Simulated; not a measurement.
Records of electronic-structure calculations.

## B-doped (8,8) carbon nanotube bundle (96 atoms): geometry optimisation

The cell holds 96 atoms: 79 C and 17 B. Cell: a = 14.150 Å, b = 14.150 Å, c = 7.380 Å, α = 90.0°, β = 90.0°, γ = 120.0°. It derives from C (graphene) and B. graphene sheet (a = 2.46 A) rolled into an (8,8) tube of diameter 10.85 A, 3 periods, hexagonal bundle with 3.3 A between walls, 17 C replaced by B at random, displaced by a Gaussian of 0.02 A; then relaxed. The structure's axis is c.

* method: Kohn-Sham DFT, revPBE+D4, PAW (set soft_2), plane waves
* program: unnamed code
* settings of one run: cutoff 420 eV, 1×1×2 k-mesh, Fermi-Dirac occupations, smearing width 0.05 eV, threads 4, repeats 1×1×1
* cost: 4 runs, 4.2 min in all on 4 threads of Intel Xeon Platinum 8488C (Sapphire Rapids), shared host (the runs of this entry)
* notes: The program’s warnings: dispersion switch in reach and xc potential rough in thin density. The electron count is odd and the run has no spin polarisation.
* energy change in the relaxation: -173.2 meV/atom
* r.m.s. displacement: 0.353 Å
* largest displacement: 0.761 Å
* free energy per atom: -235.1031 eV/atom
* density: 1.47 g/cm³
* pressure: 2.872 GPa
* r.m.s. force component: 0.0059 eV/Å
* wall time of the 4 DFT runs: 4.2 min

Relaxation lowers the energy by 173 meV/atom and moves atoms by 0.35 Å r.m.s.; the r.m.s. force component goes from 2.0 to 0.0059 eV/Å, the pressure goes from 16 to 2.9 GPa. By the final cutoffs no bond was broken or made. From the first step to the last the energy fell by 16.623 eV, and the largest move was 0.76 Å (B48).

[Hosts, paths, dates, database ids (printed as entryN), source tags and the programs' standing remarks are cut or masked in the printed files.]
